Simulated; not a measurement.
Computed results, one entry a study.

### 3-layer puckered GeS (AB) in a perpendicular field

The cell holds 12 atoms: 6 Ge and 6 S. Its edges and angles: a = 4.289 Å, b = 3.702 Å, c = 31.349 Å, α = 90.0°, β = 90.0°, γ = 90.0°. Regions: layer 1: puckered GeS, 4 atoms (2 Ge and 2 S); layer 2: puckered GeS, 4 atoms (2 Ge and 2 S); layer 3: puckered GeS, 4 atoms (2 Ge and 2 S). Vacuum lies along c.

- method: plane-wave DFT, PBE-D3(BJ), built-in PAW (and 1 further level or step)
- program: unnamed code
- settings of one run: cutoff 420 eV, 10×12×1 k-mesh, Fermi-Dirac occupations, smearing width 0.02585 eV, 3 layers, stack 3-layer puckered GeS (AB), PAW set soft 2
- cost: 12 runs, 37 min in all on 4 threads of Intel Xeon at 2.50GHz (Skylake/Cascade Lake), shared host (the runs of this entry)
- notes: The program’s warnings: dispersion switch in reach and xc potential rough in thin density. Semilocal functionals give gaps that are too small, and excitons are not included. Spin-orbit coupling is left out.
- gap without field: 1.29 eV
- ionisation energy, upper face: 4.88 eV
- electron affinity, upper face: 3.59 eV
- equivalent conductor thickness, atoms held: 14.7 Å

The induced dipole equals that of a perfect conductor 14.66 Å thick, while the outer atoms lie 13.35 Å apart; an out-of-plane ε follows only once a thickness t is chosen, by 1 − 1/ε = 14.66 Å / t. The gap goes from 1.29 eV to 1.13 eV at -0.4 V/Å.

[Hosts, paths, dates, database ids (printed as entryN), source tags and the programs' standing remarks are cut or masked in the printed files.]

[Maps of the electrostatic potential energy from the program leave out the sawtooth potential of an applied field or a dipole correction, so their vacuum need not be flat; planar profiles and work functions include it.]
